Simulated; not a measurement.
**Relaxing random zinc-blende (Ga, In, Al)As solid solution (64 atoms)**

Wanted: the relaxed structure of random zinc-blende (Ga, In, Al)As solid solution (64 atoms) and its electronic structure.

Program: an electronic-structure code. Level of theory: Kohn-Sham DFT, PBE, PAW (set soft_1), plane waves. Results are calculated unless marked as measured.

### Step 1. The starting structure

The cell holds 64 atoms: 10 In, 32 As, 11 Ga and 11 Al. Its edges and angles: a = 11.554 Å, b = 11.554 Å, c = 11.554 Å, α = 90.0°, β = 90.0°, γ = 90.0°. It derives from GaAs and InAs and AlAs. Zinc-blende lattice (a = 5.777 Å, the mean of the end members), 2 x 2 x 2 cells, metal sites filled at random with 11 Ga, 10 In, 11 Al; every coordinate displaced by a Gaussian of 0.07 Å.

Before any run, some limits are plain. The host structure and its lattice constant were typed by rule, without a check against the phase diagram. The Brillouin zone is sampled at Γ only, in a cell whose shortest periodic width is 12 Å.

### Step 2. Single point at the start

A single point comes first, to see the forces before anything moves.

input.yaml

```yaml
crystal:
  lattice:
    - [11.554, 0.0, 0.0]
    - [0.0, 11.554, 0.0]
    - [0.0, 0.0, 11.554]
  atoms:
    - { symbol: In, position: [0.99668, 0.01003, 0.00503] }
    - { symbol: As, position: [0.13133, 0.13022, 0.12628] }
    - { symbol: In, position: [0.99366, 0.24601, 0.2451] }
    - { symbol: As, position: [0.1306, 0.38014, 0.37351] }
    - { symbol: In, position: [0.24705, 0.99576, 0.24758] }
    - { symbol: As, position: [0.36699, 0.12436, 0.36609] }
    - { symbol: Ga, position: [0.23738, 0.25162, 0.00095] }
    - { symbol: As, position: [0.36393, 0.37774, 0.11576] }
    - { symbol: Ga, position: [0.98679, 0.99536, 0.49784] }
    - { symbol: As, position: [0.12726, 0.13003, 0.62804] }
    - { symbol: Ga, position: [0.99454, 0.2496, 0.75101] }
    - { symbol: As, position: [0.12411, 0.37105, 0.87016] }
    - { symbol: Ga, position: [0.25612, 0.00689, 0.75666] }
    - { symbol: As, position: [0.36487, 0.12958, 0.87116] }
    - { symbol: Al, position: [0.26161, 0.25804, 0.5021] }
    - { symbol: As, position: [0.38345, 0.37537, 0.63698] }
    - { symbol: In, position: [0.00411, 0.50353, 0.98883] }
    - { symbol: As, position: [0.1241, 0.62057, 0.11753] }
    - { symbol: In, position: [0.99557, 0.76105, 0.24674] }
    - { symbol: As, position: [0.11283, 0.86942, 0.36621] }
    - { symbol: Al, position: [0.25517, 0.50878, 0.26268] }
    - { symbol: As, position: [0.37389, 0.6299, 0.371] }
    - { symbol: Al, position: [0.24671, 0.7447, 0.99978] }
    - { symbol: As, position: [0.36484, 0.88475, 0.12772] }
    - { symbol: Al, position: [0.99901, 0.49826, 0.50027] }
    - { symbol: As, position: [0.1308, 0.63361, 0.63794] }
    - { symbol: In, position: [0.99087, 0.75111, 0.75792] }
    - { symbol: As, position: [0.1159, 0.87547, 0.87232] }
    - { symbol: Ga, position: [0.24451, 0.49849, 0.75042] }
    - { symbol: As, position: [0.38323, 0.62553, 0.87637] }
    - { symbol: Al, position: [0.24804, 0.74775, 0.50115] }
    - { symbol: As, position: [0.37091, 0.87346, 0.62635] }
    - { symbol: In, position: [0.51001, 0.98679, 0.01516] }
    - { symbol: As, position: [0.62936, 0.12645, 0.13415] }
    - { symbol: Al, position: [0.49777, 0.25373, 0.2549] }
    - { symbol: As, position: [0.62519, 0.36589, 0.37216] }
    - { symbol: Ga, position: [0.76456, 0.99344, 0.24453] }
    - { symbol: As, position: [0.87031, 0.11419, 0.36759] }
    - { symbol: Ga, position: [0.75959, 0.23719, 0.99429] }
    - { symbol: As, position: [0.87221, 0.39219, 0.11622] }
    - { symbol: Ga, position: [0.49859, 0.00216, 0.4948] }
    - { symbol: As, position: [0.62532, 0.14172, 0.62185] }
    - { symbol: Al, position: [0.51256, 0.25075, 0.73586] }
    - { symbol: As, position: [0.62026, 0.37916, 0.8683] }
    - { symbol: Ga, position: [0.7521, 0.00063, 0.74278] }
    - { symbol: As, position: [0.87146, 0.12504, 0.86057] }
    - { symbol: Al, position: [0.74487, 0.25662, 0.49666] }
    - { symbol: As, position: [0.87516, 0.37773, 0.62919] }
    - { symbol: Al, position: [0.50514, 0.50111, 0.00403] }
    - { symbol: As, position: [0.63161, 0.63591, 0.13041] }
    - { symbol: In, position: [0.50097, 0.7497, 0.24936] }
    - { symbol: As, position: [0.62948, 0.88432, 0.3785] }
    - { symbol: Ga, position: [0.75551, 0.48945, 0.26486] }
    - { symbol: As, position: [0.87716, 0.61663, 0.38194] }
    - { symbol: In, position: [0.74689, 0.75296, 0.99678] }
    - { symbol: As, position: [0.8705, 0.87513, 0.11836] }
    - { symbol: Al, position: [0.49486, 0.49442, 0.4951] }
    - { symbol: As, position: [0.62464, 0.61374, 0.63023] }
    - { symbol: Ga, position: [0.50078, 0.74635, 0.75378] }
    - { symbol: As, position: [0.61555, 0.88259, 0.87185] }
    - { symbol: In, position: [0.74918, 0.49357, 0.75599] }
    - { symbol: As, position: [0.88022, 0.62414, 0.86822] }
    - { symbol: Al, position: [0.75323, 0.75396, 0.5153] }
    - { symbol: As, position: [0.88247, 0.87, 0.62774] }
kpoints:
  mp_grid: { grid: [1, 1, 1] }
hamiltonian:
  xc: pbe
  pseudopotentials: { kind: paw, paw: { folder: soft_1 } }
scf:
  occupations: { method: gaussian, width: 0.025 }
output:
  forces: true
```

Launch:

```bash
dft run input.yaml --threads 4 --pin off --max-ram 8192MiB --backend cpu --events-out ev --progress --plain --runs-dir out
```

Numbers of over 12 decimals in the logs are rounded to 6 here.

Log:

```text
Engine: dft, x86_64-unknown-linux-gnu
Pseudopotentials: kind: paw
Pseudopotential: In, paw, valence charge 13, recommended cutoff 420 eV (normal), soft_1/In.paw
Pseudopotential: As, paw, valence charge 15, recommended cutoff 420 eV (normal), soft_1/As.paw
Pseudopotential: Ga, paw, valence charge 13, recommended cutoff 420 eV (normal), soft_1/Ga.paw
Pseudopotential: Al, paw, valence charge 3, recommended cutoff 420 eV (normal), soft_1/Al.paw
[... 5 lines on functional and potentials left out ...]
Crystal: 64 atoms, lattice volume = 1542.400 Å³
Basis set: ecut = 420 eV, 30095 PW (Γ), exchange–correlation on 160×160×160 points (8 copies of the dense FFT grid, shifted against one another)
Bands: 457, of which v1, the nominal top of the filled ones, is band 393 counted from 1 (392 counted from 0)
Symmetry: 1 space group operations
Space group: P1 (ITA 1), of the structure as read, at distance tolerance 1.2e-4 Å
k-points: 1
[... 9 lines on functional and potentials left out ...]
Initial density: superposition of atomic densities (chi_scale 0.1, normalization cell, long waves kept (reshape's long-wave potential 0.16 eV rms))
Initial wavefunctions: pseudopotential atomic-orbital guess
Functional: x = pbe(κ = 0.804, μ = 0.219515), c = pbe(β = 0.066725)
SCF iter   1: F=—  HF=-258913.162178 eV  |F-HF|=—  |Δ(HF+E_count)|=         —  Δρ=3.94e-2  dr2=2.00e1  ethr=3.10e-3  ⟨swp⟩=6.0  Hψ=1758  notcnv=0  defer=23
preconditioner: auto → Resta (q_TF=auto, 2.438 Å⁻¹)  ε∞=3.5  [insulator: Δε(μ)=0.504 eV  Ē_g=12.892 eV  σ=0.025 eV  W_gap=1.00  n_scr=388 (ndim 8)  ℏωp=20.4 eV  f_vac=0.000  D(μ)=0.00/eV (n_scr^D=0)  ε∞_Penn≈3.5]
SCF iter   2: F=—  HF=-258910.480526 eV  |F-HF|=—  |Δ(HF+E_count)|=    2.68e0  Δρ=2.22e-2  dr2=6.39e0  ethr=2.55e-3  ⟨swp⟩=2.0  Hψ=534  notcnv=0  defer=56
SCF iter   3: F=—  HF=-258909.509451 eV  |F-HF|=—  |Δ(HF+E_count)|=   9.71e-1  Δρ=3.34e-3  dr2=4.80e-1  ethr=8.13e-4  ⟨swp⟩=2.0  Hψ=797  notcnv=0  defer=56
SCF iter   4: F=—  HF=-258909.454349 eV  |F-HF|=—  |Δ(HF+E_count)|=   5.51e-2  Δρ=1.85e-3  dr2=5.33e-2  ethr=6.10e-5  ⟨swp⟩=3.0  Hψ=795  notcnv=0  defer=56
SCF iter   5: F=—  HF=-258909.498376 eV  |F-HF|=—  |Δ(HF+E_count)|=   4.40e-2  Δρ=6.17e-4  dr2=8.41e-3  ethr=6.78e-6  ⟨swp⟩=2.0  Hψ=797  notcnv=0  defer=54
automatic band count: iteration 5 solves 455 bands in place of 457: the levels show a gap, and the empty bands left out lie too high to hold charge; the band table lists the bands solved (type scf.n_extra_bands for more)
SCF iter   6: F=—  HF=-258909.502702 eV  |F-HF|=—  |Δ(HF+E_count)|=   4.33e-3  Δρ=2.61e-4  dr2=1.16e-3  ethr=1.07e-6  ⟨swp⟩=2.0  Hψ=793  notcnv=0  defer=54
SCF iter   7: F=—  HF=-258909.503810 eV  |F-HF|=—  |Δ(HF+E_count)|=   1.11e-3  Δρ=9.25e-5  dr2=1.32e-4  ethr=1.47e-7  ⟨swp⟩=2.0  Hψ=784  notcnv=0  defer=54
SCF iter   8: F=—  HF=-258909.504158 eV  |F-HF|=—  |Δ(HF+E_count)|=   3.48e-4  Δρ=2.97e-5  dr2=1.63e-5  ethr=1.68e-8  ⟨swp⟩=2.0  Hψ=785  notcnv=0  defer=54
SCF iter   9: F=—  HF=-258909.503989 eV  |F-HF|=—  |Δ(HF+E_count)|=   1.69e-4  Δρ=8.45e-6  dr2=1.37e-6  ethr=2.07e-9  ⟨swp⟩=2.0  Hψ=838  notcnv=0  defer=54
SCF iter  10: F=—  HF=-258909.503991 eV  |F-HF|=—  |Δ(HF+E_count)|=   1.96e-6  Δρ=3.14e-6  dr2=2.13e-7  ethr=1.75e-10  ⟨swp⟩=2.0  Hψ=784  notcnv=0  defer=54
SCF iter  11: F=-258909.503991 eV  HF=-258909.503991 eV  |F-HF|=7.47e-8  |Δ(HF+E_count)|=   3.41e-7  Δρ=1.68e-6  dr2=6.15e-8  ethr=1.27e-11  ⟨swp⟩=4.0  Hψ=1636  notcnv=0
SCF 1 converged in 11 iterations: F = -258909.503991 eV  dr2 = 6.15e-8
  greatest PAW one-centre occupation: 0.999 electrons in one spin orbital (limit 2), on the As atom at site 39 (counted from 0), in its partial waves of l = 2
SCF converged after 11 iterations
Free energy (F): -258909.503991 eV
Harris-Foulkes:  -258909.503991 eV  (|F-HF|=7.47e-8)
Internal energy: -258909.503991 eV  (E = F + TS)
E sigma→0 (E₀):  -258909.503991 eV
Fermi energy:    7.748965 eV
--- Per-component energies (eV) ---
  E_band       = -9682.592844
  E_kinetic    = 6843.784384
  E_local      = -108472.673685  (includes V_loc(G=0)·N_el)
  E_nonlocal   = -10222.848876
  E_hartree    = 58642.781235
  E_xc         = -4803.988671
  E_vxc        = -4205.597431  (∫ρ·V_xc dr)
  E_paw        = -133611.878335  (= ΣΔE_a)
  E_vpaw       = -10910.835385  (= ΣTr[D̂ρ^β])
  E_aug_tail   = -0.001019  (compensation charges beyond the density's cutoff)
  E_ewald      = -67284.679023
  E_smearing   = -0.000000  (= −TS)
  E_closure    = -0.000000  (closes the sum)
  Σ components = -258909.503991   (vs F -258909.503991, Δ=0.00e0)
--- Forces (eV/Å), atoms counted from 1 ---
  atom   1  In     0.41378331    -0.13250175    -0.82330230
  atom   2  As    -0.17997270     0.46419176    -0.60682050
  atom   3  In     0.05754310     1.35259596     0.16354713
  atom   4  As     0.06581287     0.02695596     0.90221782
  atom   5  In    -1.48591842     0.62226745     1.30066594
  atom   6  As     1.45078673     1.26111424     1.71997636
  atom   7  Ga     1.00049330    -0.00212558    -0.81767764
  atom   8  As     0.92778632     0.30911426     1.15422237
  atom   9  Ga     1.39845553     0.65181497     0.07673777
  atom  10  As    -0.24664079    -0.36914238    -0.68392874
  atom  11  Ga     0.75010988     0.14517124    -0.82149015
  atom  12  As     0.31761822    -0.72338871    -0.67438500
  atom  13  Ga    -1.15512315    -0.84970225    -0.75323177
  atom  14  As     1.61170684     0.80601885     0.71675809
[...]
atom  63  Al    -0.91756685    -0.89183393    -0.95969774
  atom  64  As    -1.80518097     1.73156224    -1.12667534
  max |Σ_I F_I| component: 1.07e-5 eV/Å
```

Run time: 14 s. Hardware: 4 threads of AMD EPYC 9B14 (Zen 4), shared host; peak memory 2.3 GiB.

Read from the output:

```
free energy            : -258909.5040 eV
free energy per atom   : -4045.4610 eV/atom
SCF cycles             : 11
r.m.s. force component : 1.096 eV/Å
longest force          : 4.396 eV/Å
Fermi energy           : 7.749 eV
```

The r.m.s. force component of 1.1 eV/Å sets the starting point.

Length of the force by element:

| element | coordination | atoms | mean length of the force (eV/Å) | spread | least | most |
| --- | --- | --- | --- | --- | --- | --- |
| Al | all | 11 | 1.24 | 0.788 | 0.146 | 2.98 |
| As | all | 32 | 1.94 | 0.982 | 0.362 | 4.40 |
| Ga | all | 11 | 1.24 | 0.398 | 0.621 | 1.84 |
| In | all | 10 | 1.71 | 0.860 | 0.447 | 3.56 |

### Step 3. Relaxation

The atoms are relaxed in the fixed cell, aiming at the force tolerance of the input.

Edit input.yaml of step 2 so:

```diff
@@ -16 +16,4 @@
   forces: true
+relax:
+  f_tol: 0.05
+  max_steps: 120
```

Log:

```text
[...]
Crystal: 64 atoms, lattice volume = 1542.400 Å³
Basis set: ecut = 420 eV, 30095 PW (Γ), exchange–correlation on 160×160×160 points (8 copies of the dense FFT grid, shifted against one another)
Bands: 472, of which v1, the nominal top of the filled ones, is band 393 counted from 1 (392 counted from 0)
Symmetry: 1 space group operations
[...]
k-points: 1
[...]
SCF iter   1: F=—  HF=-258913.161546 eV  |F-HF|=—  |Δ(HF+E_count)|=         —  Δρ=3.94e-2  dr2=2.00e1  ethr=3.10e-3  ⟨swp⟩=6.0  Hψ=1839  notcnv=0  defer=14
[...]
SCF iter   9: F=-258909.503990 eV  HF=-258909.503989 eV  |F-HF|=1.18e-6  |Δ(HF+E_count)|=   2.72e-5  Δρ=8.86e-6  dr2=1.51e-6  ethr=2.30e-9  ⟨swp⟩=4.0  Hψ=1389  notcnv=0
SCF 1 converged in 9 iterations: F = -258909.503990 eV  dr2 = 1.51e-6
[...]
relax step   1: F+E_penalty+E_count = -258909.50398999 eV  Δ(F+E_penalty+E_count) = +0.000e0 eV  max|allowed force component| = 3.667e0 eV/Å  Δτ_max = 0.0000 Å  (9 SCF iters, dr2 threshold 6.25e-5 eV, accepted)
[...]
relax step   2: F+E_penalty+E_count = -258916.87977654 eV  Δ(F+E_penalty+E_count) = -7.376e0 eV  max|allowed force component| = 9.964e-1 eV/Å  Δτ_max = 0.1938 Å  (6 SCF iters, dr2 threshold 1.00e-4 eV, accepted)
[...]
relax step   3: F+E_penalty+E_count = -258918.04359345 eV  Δ(F+E_penalty+E_count) = -1.164e0 eV  max|allowed force component| = 8.521e-2 eV/Å  Δτ_max = 0.1600 Å  (6 SCF iters, dr2 threshold 6.21e-5 eV, accepted)
[...]
relax step   4: F+E_penalty+E_count = -258918.06290396 eV  Δ(F+E_penalty+E_count) = -1.931e-2 eV  max|allowed force component| = 2.070e-2 eV/Å  Δτ_max = 0.0251 Å  (8 SCF iters, accepted)
SCF converged after 8 iterations
Free energy (F): -258918.062904 eV
[...]
Internal energy: -258918.062904 eV  (E = F + TS)
E sigma→0 (E₀):  -258918.062904 eV
Fermi energy:    7.702608 eV
[...]
--- Forces (eV/Å), atoms counted from 1 ---
  atom   1  In    -0.00324191    -0.00825776    -0.00932556
  atom   2  As    -0.00902644    -0.00302939    -0.01092549
  atom   3  In     0.00952547     0.00747934     0.00973092
  atom   4  As     0.00156242    -0.00246771    -0.01183427
  atom   5  In     0.00447205     0.01173220     0.00089057
  atom   6  As     0.00580908    -0.00491248    -0.00159801
  atom   7  Ga     0.00680485    -0.00119015     0.00927937
  atom   8  As    -0.00489181     0.00213483     0.00137111
  atom   9  Ga    -0.00225527     0.00640651    -0.00203973
  atom  10  As    -0.00818282     0.00492497     0.00045437
  atom  11  Ga     0.00701651    -0.00191798     0.00323283
  atom  12  As     0.00044277     0.00812051     0.00656393
  atom  13  Ga     0.00325649     0.00179704    -0.01220825
  atom  14  As    -0.00032105    -0.00100932    -0.00196037
[...]
atom  63  Al     0.00643891    -0.00159350    -0.00668034
  atom  64  As    -0.00663860     0.00075980     0.00087264
  max |Σ_I F_I| component: 6.87e-6 eV/Å
--- Relaxed structure (4 steps of the walk, 4 accepted, 0 SCFs on fresh bases) ---
  F+E_penalty+E_count = -258918.06290396 eV   max|allowed force component| = 2.070e-2 eV/Å
  atoms:
    - { symbol: In, position: [0.999538, 0.00518888, -0.00459456] }
    - { symbol: As, position: [0.132840, 0.136369, 0.118422] }
    - { symbol: In, position: [0.998189, 0.253286, 0.254313] }
    - { symbol: As, position: [0.133307, 0.381436, 0.382032] }
[...]
- { symbol: As, position: [0.867454, 0.881986, 0.618614] }
```

It took 39 s on 4 threads; peak memory 2.3 GiB.

Relaxation path:

```csv
step,energy less that of the first step (eV),largest force component (eV/Å)
1,0.0000,3.6672
2,-7.3758,0.9964
3,-8.5396,0.0852
4,-8.5589,0.0207
```

The atoms that moved most (Å):

```
atom      dx      dy      dz  length
As20   0.135   0.068   0.295   0.332
In33  -0.111   0.211  -0.224   0.327
As50  -0.111  -0.301  -0.048   0.325
As26   0.015  -0.193  -0.223   0.296
 As6   0.180   0.122   0.197   0.294
As58  -0.097   0.204  -0.171   0.284
As28   0.279   0.004   0.022   0.280
Ga37  -0.196   0.134   0.146   0.278
```

The relaxation changed the energy by -134 meV/atom, and atoms moved by 0.18 Å r.m.s., 0.33 Å at most.

### Step 4. Structure statistics after relaxation

Bonds before and after, by the cutoffs listed below:

```
 pair  bonds before  bonds after  mean before (Å)  mean after (Å)  spread before (Å)  spread after (Å)
As-Al            44           44            2.516           2.455              0.099             0.015
As-Ga            44           44            2.501           2.462              0.098             0.015
As-In            40           40            2.503           2.603              0.110             0.014
```

Density 4.96 g/cm³, 24.1 Å³ an atom.

Pair distribution functions g(r), in bins of 0.2 Å:

```csv
r (Å),total,As-As,As-Al,As-Ga,As-In,Al-Al,Al-Ga
2.40,4.36,0.00,12.75,12.65,0.00,0.00,0.00
2.60,1.77,0.00,0.00,0.00,11.33,0.00,0.00
2.80,0.00,0.00,0.00,0.00,0.00,0.00,0.00
3.00,0.00,0.00,0.00,0.00,0.00,0.00,0.00
3.20,0.00,0.00,0.00,0.00,0.00,0.00,0.00
3.40,0.00,0.00,0.00,0.00,0.00,0.00,0.00
3.60,0.00,0.00,0.00,0.00,0.00,0.00,0.00
3.80,0.18,0.72,0.00,0.00,0.00,0.00,0.00
4.00,4.06,8.05,0.00,0.00,0.00,11.75,12.19
4.20,2.35,3.83,0.00,0.00,0.00,2.96,2.67
4.40,0.30,1.21,0.00,0.00,0.00,0.00,0.00
4.60,0.98,0.00,2.59,2.10,1.08,0.00,0.00
4.80,3.16,0.00,6.31,5.86,6.83,0.00,0.00
5.00,0.88,0.00,1.21,2.06,2.03,0.00,0.00
5.20,0.00,0.00,0.00,0.00,0.00,0.00,0.00
5.40,0.01,0.04,0.00,0.00,0.00,0.00,0.00
5.60,0.47,1.06,0.00,0.00,0.00,0.32,0.47
5.80,1.04,1.68,0.00,0.00,0.00,4.55,2.27
6.00,0.24,0.68,0.05,0.19,0.00,0.00,0.00
6.20,1.67,0.00,3.83,3.25,2.92,0.00,0.00
6.40,1.06,0.00,1.85,2.14,2.44,0.00,0.00
6.60,0.13,0.00,0.12,0.25,0.41,0.00,0.00
6.80,0.24,0.94,0.00,0.00,0.00,0.00,0.00
7.00,2.56,4.32,0.00,0.00,0.00,5.53,6.47
7.20,1.76,3.51,0.03,0.13,0.22,1.40,3.28
7.40,1.38,0.42,2.66,2.48,2.51,0.00,0.00
7.60,1.33,0.00,2.70,2.58,2.67,0.00,0.00
7.80,0.11,0.19,0.06,0.26,0.06,0.00,0.00
```

Bonds by pair of elements; cutoffs follow the first minimum of g(r), held within bounds set by covalent radii, and pairs that aren't listed don't count as bonded:

```
pair A-B  cutoff (Å)  bonds  mean length (Å)  spread (Å)  shortest (Å)  B about A  A about B
   As-Al        2.88     44             2.46       0.015          2.41       1.38          4
   As-Ga        2.88     44             2.46       0.015          2.43       1.38          4
   As-In        3.05     40             2.60       0.014          2.57       1.25          4
```

How many atoms have how many bonded neighbours:

```csv
element,mean,4
Al,4,11
As,4,32
Ga,4,11
In,4,10
```

Bond angles (no mean is given where the spread exceeds 20°):

| angle | count | mean (°) | spread (°) |
| --- | --- | --- | --- |
| As-Al-As | 66 | 110 | 2.8 |
| As-Ga-As | 66 | 110 | 2.4 |
| As-In-As | 60 | 110 | 2.4 |
| Al-As-Ga | 48 | 111 | 2.1 |
| Ga-As-In | 42 | 109 | 2.3 |

Rings of the network by King's shortest-path rule, up to 12 atoms, one path for each pair of neighbours; H, halogens, alkali and alkaline-earth atoms are left out, and the last column divides by all other atoms, bonded or not:

```csv
ring size (atoms),rings,per network atom
6,128,2
```

By these cutoffs all Al atoms have 4, all As atoms have 4, all Ga atoms have 4 and all In atoms have 4 bonded neighbours. The As-Al-As angle averages 110° with a spread of 3°. All rings counted have 6 atoms.

[end of part 1 of 2]

[Logs are printed without paths, hosts, clocks, repeated set-up lines and the standing remarks that a program may print on its own settings, such as how far it seeks lower states.]

[Hosts, paths, dates, database ids (printed as entryN), source tags and the programs' standing remarks are cut or masked in the printed files.]
